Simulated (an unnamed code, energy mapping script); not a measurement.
# TiBr2 monolayer: energy mapping under PBE+U (2.55 eV)

Wanted: the magnetic order of TiBr2 monolayer, its couplings and an estimate of its ordering temperature, by PBE+U (2.55 eV).

Main program and level: unnamed code; PBE with U = 2.55 eV on Ti d, ortho-atomic projectors; plane waves, U on orthogonalised atomic orbitals unless named otherwise, collinear spin, no spin–orbit coupling.

## 1. The starting structure

The cell holds 3 atoms: 1 Ti and 2 Br. Its edges and angles: a = 3.629 Å, b = 3.629 Å, c = 18.246 Å, α = 90.0°, β = 90.0°, γ = 120.0°. It derives from TiBr2. one layer cut from the bulk crystal, unrelaxed, 15 A of vacuum. Vacuum lies along c.

A Hubbard U penalises fractional filling of the shell. It raises the cost of virtual hops to the neighbours, so couplings that rest on such hops usually weaken.

## 2. A first run with parallel moments

One run in the crystal's own cell, under LDA with U = 3.15 eV on Ti d, ortho-atomic projectors, shows which elements keep a moment. Transition or f elements with 0.3 μB or more enter the spin model; moments induced on other atoms do not.

input.yaml reads:

```yaml
crystal:
  lattice:
    - [3.62899989, 0.0, 0.0]
    - [-1.814499945, 3.142806095, 0.0]
    - [0.0, 0.0, 18.246]
  atoms:
    - { symbol: Ti, position: [0.0, 0.0, 0.5], spin: 1.0 }
    - { symbol: Br, position: [0.666666667, 0.333333333, 0.588951] }
    - { symbol: Br, position: [0.333333333, 0.666666667, 0.411049] }
magnetization:
  spin_polarized: true
kpoints:
  mp_grid: { grid: [8, 8, 1] }
hamiltonian:
  xc: lda
  hubbard:
    sites: [{ species: Ti, l: d, u_eff: 3.15 }]
    projectors: ortho-atomic
scf:
  occupations: { method: fermi_dirac, width: 0.05 }
output:
  eigenvalues: true
```

The run is started by

```
> dft run input.yaml --threads 4 --pin off --max-ram 8192MiB --backend cpu --events-out ev --progress --plain --runs-dir out
```

Numbers of over 12 decimals in the logs are rounded to 6 here.

The log of the run:

```text
Engine: dft, aarch64-unknown-linux-gnu
Pseudopotentials: kind: paw
Pseudopotential: Ti, paw, valence charge 12, recommended cutoff 420 eV (normal), Ti.paw
Pseudopotential: Br, paw, valence charge 7, recommended cutoff 420 eV (normal), Br.paw
Functional definition: SPW92
  exchange = slater_x
  correlation = pw_c
Crystal: 3 atoms, lattice volume = 208.100 Å³
Basis set: ecut = 420 eV, 4021 PW (Γ)
Bands: 18, of which v1, the nominal top of the filled ones, is band 13 counted from 1 (12 counted from 0)
Symmetry: 12 space group operations
Space group: P-3m1 (ITA 164), of the structure as read, at distance tolerance 5.9e-5 Å
Magnetic group: BNS 164.85 (UNI 1315), of the structure as read, at distance tolerance 5.9e-5 Å
k-points: 10 of 64
Non-local potential: Ti, projectors of the file, l = 0: 3, l = 1: 2, l = 2: 3, l = 3: 1
Non-local potential: Br, projectors of the file, l = 0: 2, l = 1: 2, l = 2: 2
PAW form: soft (Blöchl's): semilocal exchange-correlation on the pseudo side does not see the compensation charge
PAW frozen core: Ti, regenerated for the run's functional, and the local potential with it (the file was generated under x = pbe(κ = 0.804, μ = 0.219515), c = pbe(β = 0.066725))
PAW frozen core: Br, regenerated for the run's functional, and the local potential with it (the file was generated under x = pbe(κ = 0.804, μ = 0.219515), c = pbe(β = 0.066725))
PAW one-centre angular grid: Ti, 590 points (default); XC on 64 Gauss nodes
PAW one-centre angular grid: Br, 110 points (default); XC on 64 Gauss nodes
Initial density: superposition of atomic densities (neutral atoms: chi_scale 0, normalization atom)
Starting moments: Σ|m| = 1 μB on 1 of 3 sites
Initial wavefunctions: pseudopotential atomic-orbital guess
Functional: x = slater, c = lda
iter 1 solved again at ethr=2.43e-3 eV; its pass at ethr=3.10e-3 eV (dr2=6.31e-1 eV) is discarded
SCF iter   1: F=—  HF=-7838.089120 eV  |F-HF|=—  |Δ(HF+E_count)|=         —  Δρ=1.23e-2 (↑1.23e-2 ↓8.69e-3)  dr2=6.52e-1  dr2_m=1.26e-1  M=1.626 μB ∫|m|=1.661 μB  β_m=1.00  ethr=2.43e-3  ⟨swp⟩=1.0  Hψ=3109  notcnv=0
preconditioner: auto → none  [metal: Δε(μ)=0.055 eV  Ē_g=8.888 eV  σ=0.050 eV  W_gap=0.26  n_scr=10 (ndim 8)  ℏωp=10.7 eV  f_vac=0.618  D(μ)=2.65/eV (n_scr^D=8)  sad-step TF]
SCF iter   2: F=—  HF=-7838.445363 eV  |F-HF|=—  |Δ(HF+E_count)|=   3.56e-1  Δρ=9.19e-3 (↑9.19e-3 ↓6.15e-3)  dr2=5.09e-1  dr2_m=6.12e-2  M=1.999 μB ∫|m|=2.057 μB  β_m=1.00  ethr=2.43e-3  ⟨swp⟩=1.5  Hψ=414  notcnv=0
SCF iter   3: F=—  HF=-7838.596001 eV  |F-HF|=—  |Δ(HF+E_count)|=   1.51e-1  Δρ=5.28e-3 (↑5.28e-3 ↓2.82e-3)  dr2=2.58e-1  dr2_m=4.75e-3  M=2.000 μB ∫|m|=2.066 μB  β_m=0.30  ethr=1.96e-3  ⟨swp⟩=3.0  Hψ=785  notcnv=0  defer=4
[...]
SCF iter  20: F=-7839.226990 eV  HF=-7839.226990 eV  |F-HF|=5.56e-9  |Δ(HF+E_count)|=   2.27e-8  Δρ=1.65e-6 (↑1.65e-6 ↓1.07e-6)  dr2=1.11e-9  dr2_m=3.26e-9  M=2.000 μB ∫|m|=2.059 μB  β_m=0.82  ethr=2.32e-10  ⟨swp⟩=1.4  Hψ=1085  notcnv=0
SCF iter  21: F=-7839.226990 eV  HF=-7839.226990 eV  |F-HF|=6.18e-11  |Δ(HF+E_count)|=   7.48e-9  Δρ=2.40e-7 (↑2.40e-7 ↓2.11e-7)  dr2=6.14e-11  dr2_m=8.71e-11  M=2.000 μB ∫|m|=2.059 μB  ethr=4.27e-12  ⟨swp⟩=1.1  Hψ=1158  notcnv=0
SCF 1 converged in 21 iterations: F = -7839.226990 eV  dr2 = 6.14e-11
[...]
Symmetry: 4 space group operations
k-points: 21 of 64
[...]
Starting moments: Σ|m| = 1 μB on 1 of 3 sites; this step starts from the density that it was given
[...]
SCF 2 converged in 4 iterations: F = -7839.226990 eV  dr2 = 3.56e-8
an SCF along what the orbitals of the run's state read of its open shells (or to have them read: on a GPU, or by another smearing), with 8 of the crystal's symmetry operations given up (21 k-points in place of 10), reached no lower state that the run goes on to. This is no proof of a minimum
SCF converged after 21 iterations
an eigenvalue changed by more than its tolerance at an iteration that met the thresholds in force, so the SCF went on 1 time: the last check found none over its tolerance
Magnetization: 2.0000 μB (14.0000 up, 12.0000 down)
Absolute magnetization: 2.0584 μB (∫|ρ↑−ρ↓|, with the PAW one-centre terms)
Spin contamination: 0.0068 ħ² per cell (⟨S²⟩ above its minimum at these occupations)
Per-site moments (μB) at R_I (Å): [(1.578211, 1.093242), (-0.000441531, 1.093242), (-0.000441531, 1.093242)]
Free energy (F): -7839.226990 eV
Harris-Foulkes:  -7839.226990 eV  (|F-HF|=6.18e-11)
Internal energy: -7839.226990 eV  (E = F + TS)
E sigma→0 (E₀):  -7839.226990 eV
Entropy (-TS):   -0.000000 eV (-0.000 meV/atom)
Fermi energy:    0.013155 eV
--- Per-component energies (eV) ---
  E_band       = -439.748450
  E_kinetic    = 542.584484
  E_local      = -10696.082574  (includes V_loc(G=0)·N_el)
  E_nonlocal   = 161.044582
  E_hartree    = 5042.578774
  E_xc         = -619.418380
  E_vxc        = -331.726178  (∫ρ·V_xc dr)
  E_hubbard    = 1.236886  (on-site DFT+U / exact-exchange correction)
  E_vhub       = -1.919422  (the Hubbard potential's part of the band-sum identity)
  E_paw        = -5322.715738  (= ΣΔE_a)
  E_vpaw       = -198.806324  (= ΣTr[D̂ρ^β])
  E_aug_tail   = 0.000116  (compensation charges beyond the density's cutoff)
  E_ewald      = 3050.805886
  E_core_change = 0.738973  (= ΣΔE_core)
  E_smearing   = -0.000000  (= −TS)
  E_closure    = -0.000000  (closes the sum)
  Σ components = -7839.226990   (vs F -7839.226990, Δ=0.00e0)
--- Band table (eV; the first three rows and the last of 20) ---
  k-point 0 ↑: bands = [... 9 lower, -3.9607, -2.9214, -2.9214, -1.8446, -1.8446, 0.7214, 2.1231, 2.1231, ... 1 higher]
  k-point 1 ↑: bands = [... 9 lower, -3.9046, -3.7364, -3.2549, -1.7687, -1.5683, 0.8283, 1.8511, 2.1232, ... 1 higher]
  k-point 2 ↑: bands = [... 9 lower, -4.0226, -4.0079, -3.7253, -1.8774, -1.1716, 1.0742, 1.9037, 2.1677, ... 1 higher]
  k-point 9 ↓: bands = [... 9 lower, -4.8214, -4.4551, -4.3961, 2.1842, 2.9626, 3.0567, 3.2654, 3.4557, ... 1 higher]
Occupation matrices written to <dir>
```

Run time: 11 s. Hardware: 4 threads of Arm Neoverse V1, shared host; peak memory 0.68 GiB.

Spin moment in the sphere by atom:

```
atom  spin moment in the sphere (μB)
 Ti1                            1.58
 Br2                            0.00
 Br3                            0.00
```

The run ends ferromagnetic; Ti carries the moments.

## 3. A run to fix the orbital filling

A corrected shell can settle in several orbital fillings. One parallel run, with an occupation width a fifth wider than the orders use, therefore is to supply the occupation matrices. All orders start from them.

input.yaml, the sections that differ from step 2:

```yaml
kpoints:
  mp_grid: { grid: [11, 11, 1] }
hamiltonian:
  xc: pbe
  hubbard:
    sites: [{ species: Ti, l: d, u_eff: 2.55 }]
    projectors: ortho-atomic
scf:
  occupations: { method: fermi_dirac, width: 0.084 }
# crystal, magnetization, output: as in step 2
```

The log of the run:

```text
[...]
Crystal: 3 atoms, lattice volume = 208.100 Å³
Basis set: ecut = 420 eV, 4021 PW (Γ)
Bands: 18, of which v1, the nominal top of the filled ones, is band 13 counted from 1 (12 counted from 0)
Symmetry: 12 space group operations
[...]
k-points: 16 of 121
[...]
Starting moments: Σ|m| = 1 μB on 1 of 3 sites
[...]
SCF iter  15: F=—  HF=-8067.812560 eV  |F-HF|=—  |Δ(HF+E_count)|=   1.95e-2  Δρ=1.98e-3 (↑1.98e-3 ↓1.86e-3)  dr2=1.40e-2  dr2_m=4.39e-4  M=2.000 μB ∫|m|=2.071 μB  β_m=0.30  ethr=1.90e-5  ⟨swp⟩=2.0  Hψ=1137  notcnv=0  defer=1
[...]
spin-set hold released at iteration 15 (site moments' squared step at or under half its running peak, from the soft ceiling on): the magnetisation degrees of freedom join the quasi-Newton model from the next iteration; the mixer history was flushed
SCF iter  16: F=—  HF=-8067.814856 eV  |F-HF|=—  |Δ(HF+E_count)|=   2.30e-3  Δρ=1.41e-3 (↑1.41e-3 ↓1.21e-3)  dr2=4.66e-3  dr2_m=5.34e-4  M=2.000 μB ∫|m|=2.069 μB  β_m=0.51  ethr=1.90e-5  ⟨swp⟩=2.5  Hψ=1012  notcnv=0  defer=2
[...]
SCF iter  23: F=-8067.826981 eV  HF=-8067.826981 eV  |F-HF|=4.11e-9  |Δ(HF+E_count)|=   5.23e-8  Δρ=1.04e-6 (↑9.66e-7 ↓1.04e-6)  dr2=4.37e-10  dr2_m=1.74e-9  M=2.000 μB ∫|m|=2.064 μB  ethr=7.62e-11  ⟨swp⟩=1.0  Hψ=1679  notcnv=0
SCF 1 converged in 23 iterations: F = -8067.826981 eV  dr2 = 4.37e-10
[...]
Symmetry: 4 space group operations
k-points: 36 of 121
[...]
SCF 2 converged in 4 iterations: F = -8067.826981 eV  dr2 = 2.53e-8
[...]
SCF converged after 23 iterations
Magnetization: 2.0000 μB (14.0000 up, 12.0000 down)
Absolute magnetization: 2.0619 μB (∫|ρ↑−ρ↓|, with the PAW one-centre terms)
[...]
Per-site moments (μB) at R_I (Å): [(1.577301, 1.093242), (6.977443927263397e-5, 1.093242), (6.977443927251952e-5, 1.093242)]
Free energy (F): -8067.826981 eV
[...]
Internal energy: -8067.826936 eV  (E = F + TS)
E sigma→0 (E₀):  -8067.826958 eV
Entropy (-TS):   -0.000045 eV (-0.015 meV/atom)
Fermi energy:    0.360344 eV
[...]
--- Band table (eV; the first three rows and the last of 32) ---
  k-point 0 ↑: bands = [... 9 lower, -3.6731, -2.6795, -2.6795, -1.4769, -1.4769, 0.9908, 2.4897, 2.4897, ... 1 higher]
  k-point 1 ↑: bands = [... 9 lower, -3.6254, -3.1589, -2.8675, -1.4142, -1.3150, 1.0486, 2.3094, 2.4881, ... 1 higher]
  k-point 2 ↑: bands = [... 9 lower, -3.7071, -3.6494, -3.2232, -1.4255, -1.0138, 1.1934, 2.1915, 2.5024, ... 1 higher]
  k-point 15 ↓: bands = [... 9 lower, -4.6464, -4.2421, -4.1974, 2.5635, 3.2694, 3.3063, 3.5418, 3.5899, ... 1 higher]
Occupation matrices written to <dir>
```

Wall time 18 s (4 threads); peak memory 0.88 GiB.

Numbers from this step:

```yaml
final_state: ferromagnetic
electrons_in_the_corrected_shells: 2.788 e
largest_moment: 1.577 μB
```

## 4. Run 1 (parallel; cell A, 6 atoms)

Each cell gets its own parallel run on the same mesh, so that most of the mesh error cancels in the differences.

input.yaml reads:

```yaml
crystal:
  lattice:
    - [3.62899989, 0.0, 0.0]
    - [-3.62899989, 6.28561219, 0.0]
    - [0.0, 0.0, 18.246]
  atoms:
    - { symbol: Ti, position: [0.0, 0.0, 0.5], spin: 1.0 }
    - { symbol: Ti, position: [0.0, 0.5, 0.5], spin: 1.0 }
    - { symbol: Br, position: [0.666666667, 0.166666666, 0.588951] }
    - { symbol: Br, position: [0.666666667, 0.666666667, 0.588951] }
    - { symbol: Br, position: [0.333333333, 0.333333334, 0.411049] }
    - { symbol: Br, position: [0.333333333, 0.833333333, 0.411049] }
magnetization:
  spin_polarized: true
kpoints:
  mp_grid: { grid: [12, 6, 1] }
hamiltonian:
  xc: pbe
  hubbard:
    sites:
      - { species: Ti, l: d, u_eff: 2.55 }
      - { site: 0, l: d, u_eff: 2.55, starting_ns: [{ spin: up, occupation_matrix: ti1_major }, { spin: down, occupation_matrix: ti1_minor }] }
      - { site: 1, l: d, u_eff: 2.55, starting_ns: [{ spin: up, occupation_matrix: ti1_major }, { spin: down, occupation_matrix: ti1_minor }] }
    projectors: ortho-atomic
    occupation_matrices:
      ti1_major:
        matrix:
          - [0.086, 0.0, 0.0, 0.0, 0.0]
          - [0.0, 0.509, 0.0, 0.0, 0.395]
          - [0.0, 0.0, 0.509, 0.395, 0.0]
          - [0.0, 0.0, 0.395, 0.635, 0.0]
          - [0.0, 0.395, 0.0, 0.0, 0.635]
      ti1_minor:
        matrix:
          - [0.044, 0.0, 0.0, 0.0, 0.0]
          - [0.0, 0.115, 0.0, 0.0, -0.051]
          - [0.0, 0.0, 0.115, -0.051, 0.0]
          - [0.0, 0.0, -0.051, 0.071, 0.0]
          - [0.0, -0.051, 0.0, 0.0, 0.071]
scf:
  occupations: { method: fermi_dirac, width: 0.07 }
output:
  eigenvalues: true
  write_density: true
  write_potential: true
  elf: true
  volumetric_format: npy
```

The log of the run:

```text
[...]
Crystal: 6 atoms, lattice volume = 416.200 Å³
Basis set: ecut = 420 eV, 8077 PW (Γ)
Bands: 33, of which v1, the nominal top of the filled ones, is band 26 counted from 1 (25 counted from 0)
Symmetry: 8 space group operations
[...]
k-points: 25 of 72
[...]
Starting moments: Σ|m| = 2 μB on 2 of 6 sites
[...]
SCF iter   1: F=—  HF=-16134.926356 eV  |F-HF|=—  |Δ(HF+E_count)|=         —  Δρ=2.64e-2 (↑2.64e-2 ↓1.14e-2)  dr2=2.30e0  dr2_m=1.05e0  M=4.000 μB ∫|m|=4.034 μB  β_m=1.00  ethr=3.10e-3  ⟨swp⟩=10.1  Hψ=8801  notcnv=0
[...]
spin=Collinear: Resta preconditioning applied to the charge; magnetization (m = ρ↑ − ρ↓) channel mixes plain (no charge-response kernel on spin).
SCF iter   2: F=—  HF=-16135.372462 eV  |F-HF|=—  |Δ(HF+E_count)|=   4.46e-1  Δρ=9.79e-3 (↑9.79e-3 ↓6.53e-3)  dr2=6.37e-1  dr2_m=2.35e-2  M=4.000 μB ∫|m|=4.108 μB  β_m=1.00  ethr=3.10e-3  ⟨swp⟩=3.1  Hψ=3701  notcnv=0  defer=37
[...]
SCF iter  12: F=-16135.653937 eV  HF=-16135.653937 eV  |F-HF|=3.40e-10  |Δ(HF+E_count)|=   6.84e-8  Δρ=2.96e-7 (↑2.96e-7 ↓1.99e-7)  dr2=6.93e-10  dr2_m=1.04e-10  M=4.000 μB ∫|m|=4.127 μB  ethr=8.38e-11  ⟨swp⟩=1.1  Hψ=4800  notcnv=0
SCF 1 converged in 12 iterations: F = -16135.653937 eV  dr2 = 6.93e-10
[...]
WARN: The output density's exchange-correlation potential varies sharply where the density is thin. Do not read a vacuum level from v_tot or v_xc, or from such a field of the output density. On a cell that repeats whose density bears no net charge and no dipole along the vacuum's axis use v_es (v_loc + v_h of the components); under efield.dipole_correction with no amplitude use v_es + v_field, which holds any externa [...]
SCF converged after 12 iterations
Magnetization: 4.0000 μB (28.0000 up, 24.0000 down)
Absolute magnetization: 4.1239 μB (∫|ρ↑−ρ↓|, with the PAW one-centre terms)
[...]
Per-site moments (μB) at R_I (Å): [(1.577311, 1.093242), (1.577311, 1.093242), (6.422193856172355e-5, 1.093242), (6.422193856159392e-5, 1.093242), (6.422193856140762e-5, 1.093242), (6.422193856146078e-5, 1.093242)]
Free energy (F): -16135.653937 eV
[...]
Internal energy: -16135.653922 eV  (E = F + TS)
E sigma→0 (E₀):  -16135.653930 eV
Entropy (-TS):   -0.000014 eV (-0.002 meV/atom)
Fermi energy:    0.354005 eV
[...]
--- Specified on-site occupations, and those of the state reported ---
  electrons in the specified blocks: 5.5800 specified, 5.5757 found
  site 0 (l=d) ↓: largest change of an orbital's occupation 0.0007; electrons 0.4160 specified, 0.4143 found; spectral distance 0.0010
[...]
site 0 (l=d) ↑: largest change of an orbital's occupation 0.0007; electrons 2.3740 specified, 2.3736 found; spectral distance 0.0010
[...]
--- Band table (eV; the first three rows and the last of 50) ---
  k-point 0 ↑: bands = [... 22 lower, -2.6794, -2.6794, -1.6845, -1.4769, -1.4769, -0.3557, 0.9908, 1.8162, ... 3 higher]
  k-point 1 ↑: bands = [... 22 lower, -3.0925, -2.8411, -1.6642, -1.4192, -1.3374, -0.4128, 1.0400, 1.7360, ... 3 higher]
  k-point 2 ↑: bands = [... 22 lower, -3.6023, -3.1637, -1.5994, -1.4148, -1.0649, -0.5694, 1.1644, 1.5511, ... 3 higher]
  k-point 24 ↓: bands = [... 22 lower, -4.0363, -4.0363, 2.4102, 2.4102, 2.8613, 2.8613, 3.0766, 3.0766, ... 3 higher]
Occupation matrices written to <dir>
```

Wall time 25 s (4 threads); peak memory 1.4 GiB; 94 s of CPU time.

Spin moment in the sphere by atom:

```
atom  spin moment in the sphere (μB)
 Ti1                            1.58
 Ti2                            1.58
 Br3                            0.00
 Br4                            0.00
 Br5                            0.00
 Br6                            0.00
```

The run ends ferromagnetic.

Spin density in the cb plane at fractional x = 0.000, with atoms of Ti within 0.2 Å of it.

Ten even steps from '0' (0.0 e/Å³) to '9' (1.2 e/Å³), each cell a mean:
```
00000000000000000000058200000000000000000000
00000000000000000000022100000000000000000000
00000000000000000000000000000000000000000000
00000000000000000000000000000000000000000000
00000000000000000000000000000000000000000000
00000000000000000000000000000000000000000000
00000000000000000000022100000000000000000000
00000000000000000000057200000000000000000000
00000000000000000000069200000000000000000000
00000000000000000000145200000000000000000000
00000000000000000000011000000000000000000000
00000000000000000000000000000000000000000000
00000000000000000000000000000000000000000000
00000000000000000000000000000000000000000000
00000000000000000000001000000000000000000000
00000000000000000000134200000000000000000000
00000000000000000000069200000000000000000000
```
Columns run along c (18.2 Å), rows up along b (7.3 Å). Atoms in or near the plane, at fractional coordinates: Ti at (0.50, 0.00), Ti at (0.50, 0.50).

ELF in the cb plane at fractional x = 0.000, with atoms of Ti within 0.2 Å of it. It is the smooth field of the valence electrons, not physical close to the nuclei.

Ten even steps from '0' (0.00) to '9' (0.81), each cell a mean:
```
00000000000000000000464710000000000000000000
00000000000000012442255413431000000000000000
00000000000000146886311258875200000000000000
00000000000001368998521379997410000000000000
00000000000001368998621479997410000000000000
00000000000000147887311258875210000000000000
00000000000000012442255413431000000000000000
00000000000000000000464710000000000000000000
00000000000000000000541610000000000000000000
00000000000000001121376611210000000000000000
00000000000000024664222236653100000000000000
00000000000000258998411269987410000000000000
00000000000001369999621489998520000000000000
00000000000000258998411369987410000000000000
00000000000000124664222236653100000000000000
00000000000000001221376611210000000000000000
00000000000000000000541610000000000000000000
```
Columns run along c (18.2 Å), rows up along b (7.3 Å). Atoms in or near the plane, at fractional coordinates: Ti at (0.50, 0.00), Ti at (0.50, 0.50).

[end of part 1 of 3]

[Logs and program files are shortened in this print: banners, set-up blocks, solver, clock and traceback lines can be left out without a mark of their own.]

[Logs are printed without paths, hosts, clocks, repeated set-up lines and the standing remarks that a program may print on its own settings, such as how far it seeks lower states.]

[Hosts, paths, dates, database ids (printed as entryN), source tags and the programs' standing remarks are cut or masked in the printed files.]

[Where a cell is said to come from a database of computed structures, the database is the Materials Project.]
